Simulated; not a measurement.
# λ, α²F and ρ(T) of AgRh in the L11 ordering, part 3 of 5

Each step names its level of theory.

So far. Step 4 (Tight relaxation): The largest force is now zero by symmetry and the largest stress component 0.0015 GPa, small enough for phonons. Step 5 (Phonons by linear response: q 2×2×2, k 8×8×8): Among the solved wavevectors the lowest mode, translations apart, is 63.9 cm⁻¹, so these are real on this k mesh.

The structure was built from a prototype and need not be the compound's stable phase.

## Step 6: Electron–phonon run: q 2×2×2, k 8×8×8, scattering 12×12×12

Level of this step: DFT LDA, scalar-relativistic, plane waves, PAW.

The cheapest meshes give a first estimate and the cost of a run.

File input.yaml:

```yaml
crystal:
  lattice:
    - [3.9119511706, 1.9952592978, 1.9952592978]
    - [1.9952592978, 3.9119511706, 1.9952592978]
    - [1.9952592978, 1.9952592978, 3.9119511706]
  atoms:
    - { symbol: Ag, position: [0.0, 0.0, 0.0] }
    - { symbol: Rh, position: [0.5, 0.5, 0.5] }
kpoints:
  mp_grid: { grid: [8, 8, 8] }
hamiltonian:
  xc: lda
scf:
  occupations: { method: methfessel_paxton, width: 0.2 }
output:
  eigenvalues: true
phonons:
  method: dfpt
  qmesh: [2, 2, 2]
  temperatures: { t_max: 1000, t_step: 50 }
  qpath:
    path:
      - [[0.0, 0.0, 0.0], [0.5, 0.5, 0.5], [0.81372423, 0.18627577, 0.5]]
      - [[0.5, -0.18627577, 0.18627577], [0.5, 0.0, 0.0], [0.0, 0.0, 0.0], [0.34313788, -0.34313788, 0.0]]
      - [[0.65686212, 0.0, 0.34313788], [0.5, 0.0, 0.5], [0.0, 0.0, 0.0]]
    npoints: 10
  electrical_resistivity:
    mesh: [12, 12, 12]
    temperatures: [20.0, 50.0, 77.0, 100.0, 150.0, 200.0, 300.0, 400.0, 600.0, 800.0]
  electron_occupations: "off"
```

On the command line:

```sh
dft run input.yaml --threads 4 --pin off --max-ram 8192MiB --backend cpu --events-out ev --progress --plain --runs-dir out
```

Numbers of over 12 decimals in the logs are rounded to 6 here.

The program printed:

```text
[...]
Crystal: 2 atoms, lattice volume = 29.031 Å³
Basis set: ecut = 420 eV, 561 PW (Γ), exchange–correlation on 72×72×72 points (8 copies of the dense FFT grid, shifted against one another)
Bands: 22, of which v1, the nominal top of the filled ones, is band 18 counted from 1 (17 counted from 0)
Symmetry: 12 space group operations
k-points: 65 of 512
[...]
SCF iter   1: F=—  HF=-13736.292875 eV  |F-HF|=—  |Δ(HF+E_count)|=         —  Δρ=1.50e-2  dr2=3.82e-2  ethr=1.77e-3  ⟨swp⟩=4.3  Hψ=5282  notcnv=0
[...]
SCF iter  10: F=-13736.282703 eV  HF=-13736.282703 eV  |F-HF|=1.82e-12  |Δ(HF+E_count)|=  1.46e-11  S|Δr|=    0.00e0  Δρ=1.47e-7  dr2=2.94e-12  ethr=1.00e-12  ⟨swp⟩=5.3  Hψ=5980  notcnv=0
SCF 1 converged in 10 iterations: F = -13736.282703 eV  dr2 = 2.94e-12
[...]
SCF iter   3: F=-13736.282703 eV  HF=-13736.282703 eV  |F-HF|=3.64e-12  |Δ(HF+E_count)|=  1.82e-12  S|Δr|=    0.00e0  Δρ=9.17e-8  dr2=1.00e-12  ethr=1.00e-12  ⟨swp⟩=1.0  Hψ=3120  notcnv=0
SCF 2 converged in 3 iterations: F = -13736.282703 eV  dr2 = 1.00e-12
[...]
SCF iter   1: F=—  HF=-13736.292875 eV  |F-HF|=—  |Δ(HF+E_count)|=         —  Δρ=1.50e-2  dr2=3.82e-2  ethr=1.77e-3  ⟨swp⟩=4.3  Hψ=5282  notcnv=0
[...]
SCF iter  10: F=-13736.282703 eV  HF=-13736.282703 eV  |F-HF|=1.82e-12  |Δ(HF+E_count)|=  1.46e-11  S|Δr|=    0.00e0  Δρ=1.46e-7  dr2=2.94e-12  ethr=1.00e-12  ⟨swp⟩=3.0  Hψ=3451  notcnv=0
SCF 3 converged in 10 iterations: F = -13736.282703 eV  dr2 = 2.94e-12
[...]
SCF converged after 10 iterations
[...]
Free energy (F): -13736.282703 eV
[...]
Internal energy: -13736.275472 eV  (E = F + TS)
E sigma→0 (E₀):  -13736.280895 eV
Entropy (-TS):   -0.007231 eV (-3.615 meV/atom)
Fermi energy:    20.304201 eV
[...]
--- Band table (eV; the first three rows and the last of 65) ---
  k-point 0: bands = [... 14 lower, 16.7303, 18.5182, 18.5182, 20.3905, 20.5269, 20.5269, 26.6976, 36.3338]
  k-point 1: bands = [... 14 lower, 16.9683, 18.1843, 18.8379, 18.9440, 20.3883, 22.5739, 26.8119, 36.4498]
  k-point 2: bands = [... 14 lower, 16.8800, 17.8535, 18.5803, 19.7654, 20.0515, 24.5511, 27.7367, 33.0408]
  k-point 64: bands = [... 14 lower, 17.0181, 17.4215, 18.1883, 18.1883, 20.1920, 20.1920, 33.1460, 34.2022]
[...]
ASR residual: 8.362e-5 → 0.000e0 eV/Å²; symmetrization residual: 3.335e-7 eV/Å²
  ASR residual per site (eV/Å²): 3.37e-5 8.36e-5
  Γ frequencies (cm⁻¹): 0.00 0.00 0.00 107.15 107.15 240.01
--- Phonons (arbitrary-q DFPT): 4 irreducible q on the 2×2×2 mesh ---
[...]
interpolated dispersion: 73 rows × 6 modes
[...]
--- Electrical resistivity: potentials and phonons of a 2×2×2 supercell ---
  scattering by harmonic phonons alone, with no dipole-dipole term; scattering by other electrons, impurities, surfaces and spin disorder is left out, and so is spin–orbit coupling
  the resistivity is that of a variational response, whose dependence on the energy is improved iteratively
  at the Fermi level of each mesh (of a tensor a third of its trace):
           mesh   spin    states/(eV spin)  plasma energy (eV)         λ      λ_tr    ħω_log (meV)
       12×12×12                     1.3731              6.9595    0.5439    0.7634          12.187
          6×6×6                     1.3224              6.5858    0.5565    0.8869          12.294
          3×3×3                     1.4750              6.7691    0.5882    1.2942          13.269
  resistivity on the deck's mesh, µΩ·cm:
     T (K)       trace/3  mesh converged            xx            yy            zz    lowest order   relaxation time
     20.00     5.7708e-2              no     5.7708e-2     5.7708e-2     5.7708e-2       9.5785e-2         6.0497e-2
     50.00      1.2050e0              no      1.2050e0      1.2050e0      1.2050e0        1.5004e0          1.2012e0
     77.00      2.9646e0              no      2.9646e0      2.9646e0      2.9646e0        3.4084e0          2.9445e0
    100.00      4.5273e0              no      4.5273e0      4.5273e0      4.5273e0        5.0855e0          4.4912e0
    150.00      7.8092e0              no      7.8092e0      7.8092e0      7.8092e0        8.6535e0          7.7390e0
    200.00      1.0962e1              no      1.0962e1      1.0962e1      1.0962e1        1.2120e1          1.0859e1
    300.00      1.7068e1              no      1.7068e1      1.7068e1      1.7068e1        1.8877e1          1.6897e1
    400.00      2.2996e1              no      2.2996e1      2.2996e1      2.2996e1        2.5480e1          2.2750e1
    600.00      3.4334e1              no      3.4334e1      3.4334e1      3.4334e1        3.8316e1          3.3922e1
    800.00      4.4874e1              no      4.4873e1      4.4874e1      4.4874e1        5.0671e1          4.4283e1
  mean free path at 20 K (of a tensor a third of its trace): 1432 nm by what each carries, 1000 by the Fermi surface alone
[...]
Hall coefficient in a weak field at 50 K (a third of the trace): 5.485e-11 m³/C (as a tensor it moves by 40.1 % between the two finest meshes); by each state's relaxation time: 5.258e-11 m³/C; by a constant relaxation time: 2.087e-11 m³/C
[...]
the resistivity times a path that all electrons share, by the Fermi surface of the deck's mesh alone (a third of the trace): 5.618e-16 Ω·m²
  not converged in the mesh (λ; λ_tr; the resistivity at 20 K by 21.04 %; the resistivity at 50 K by 28.53 %; the resistivity at 77 K by 32.28 %; the resistivity at 100 K by 33.64 %; the resistivity at 150 K by 34.62 %; the resistivity at 200 K by 35.03 %; the resistivity at 300 K by 35.35 %; the resistivity at 400 K by 35.22 %; the resistivity at 600 K by 34.55 %; the resistivity at 800 K by 34.15 %): between neighb [...]
  vibrations of 8 cells: unjudged by the run; compare a larger repeat
  the changes of the potential over all sites missed a rigid shift's by 0.00 % (the site terms' by 0.13 %)
  between the force constants' wavevectors the phonons are obtained by Fourier interpolation alone: phonons.electron_occupations is off
```

It took 2.9 min on 4 threads of Arm Neoverse V2, shared host; peak memory 1.1 GiB.

This step gave:

```yaml
resistivity_at_300_k: 17.07 μΩ cm, mean of the axes
coupling_constant_lambda: 0.5439
density_of_states_at_the_fermi_level: 1.373 states/eV a spin and cell
log_mean_phonon_energy_omega_log: 12.19 meV
transport_coupling_constant_lambda_tr: 0.7634, 0.7634, 0.7634 (xx, yy, zz)
drude_plasma_energy: 6.959, 6.959, 6.959 eV (xx, yy, zz)
resistivity_times_mean_free_path: 5.618, 5.618, 5.618 × 10⁻¹⁶ Ω m² (xx, yy, zz)
second_moment_phonon_energy_omega: 14.03 meV, from the broadened α²F curve
coupling_lambda_by_branch: 0.21, 0.146, 0.0855, 0.0601, 0.0317, 0.00995 (branches by rank of frequency)
```

The Eliashberg function α²F has structure finer than the step of the table below, so its rows give means over 1 meV, whole bins alone (the curve runs from 0.118 to 30.1 meV). Peaks (meV: height): α²F 12.2: 0.307, 15.0: 0.445, 15.9: 0.352, 23.5: 0.137; α²F tr 12.2: 0.471, 15.0: 0.608, 15.9: 0.527, 23.7: 0.297.

Eliashberg function α²F against phonon energy; means over each step:

```csv
phonon energy (meV),α²F,α²F tr
1,7.5e-5,3.2e-5
2,0.00149,8.8e-4
3,0.00574,0.00443
4,0.0126,0.0113
5,0.0243,0.0233
6,0.0435,0.0423
7,0.0714,0.0722
8,0.111,0.122
9,0.171,0.211
10,0.245,0.325
11,0.284,0.385
12,0.292,0.435
13,0.224,0.323
14,0.189,0.251
15,0.336,0.460
16,0.319,0.474
17,0.316,0.488
18,0.226,0.376
19,0.150,0.252
20,0.0689,0.118
21,0.0619,0.125
22,0.0912,0.187
23,0.114,0.221
24,0.0945,0.209
25,0.0318,0.0568
26,0.0305,0.0490
27,0.0273,0.0445
28,0.0230,0.0371
29,0.0144,0.0221
```

The crystal's axes are tilted against x, y and z, so components by x, y and z mix them. Some states were left unconverged by the eigensolver. By its own test the run is not converged in the mesh. λ = 0.544 and 17.1 μΩ cm at 300 K. The run's own test puts 35 % between its two finest meshes on the component of the resistivity at 300 K that moves most, so it is not converged.

(Part 3 of 5 ends here.)

[Logs are printed without paths, hosts, clocks, repeated set-up lines and the standing remarks that a program may print on its own settings, such as how far it seeks lower states.]

[Hosts, paths, dates, database ids (printed as entryN), source tags and the programs' standing remarks are cut or masked in the printed files.]
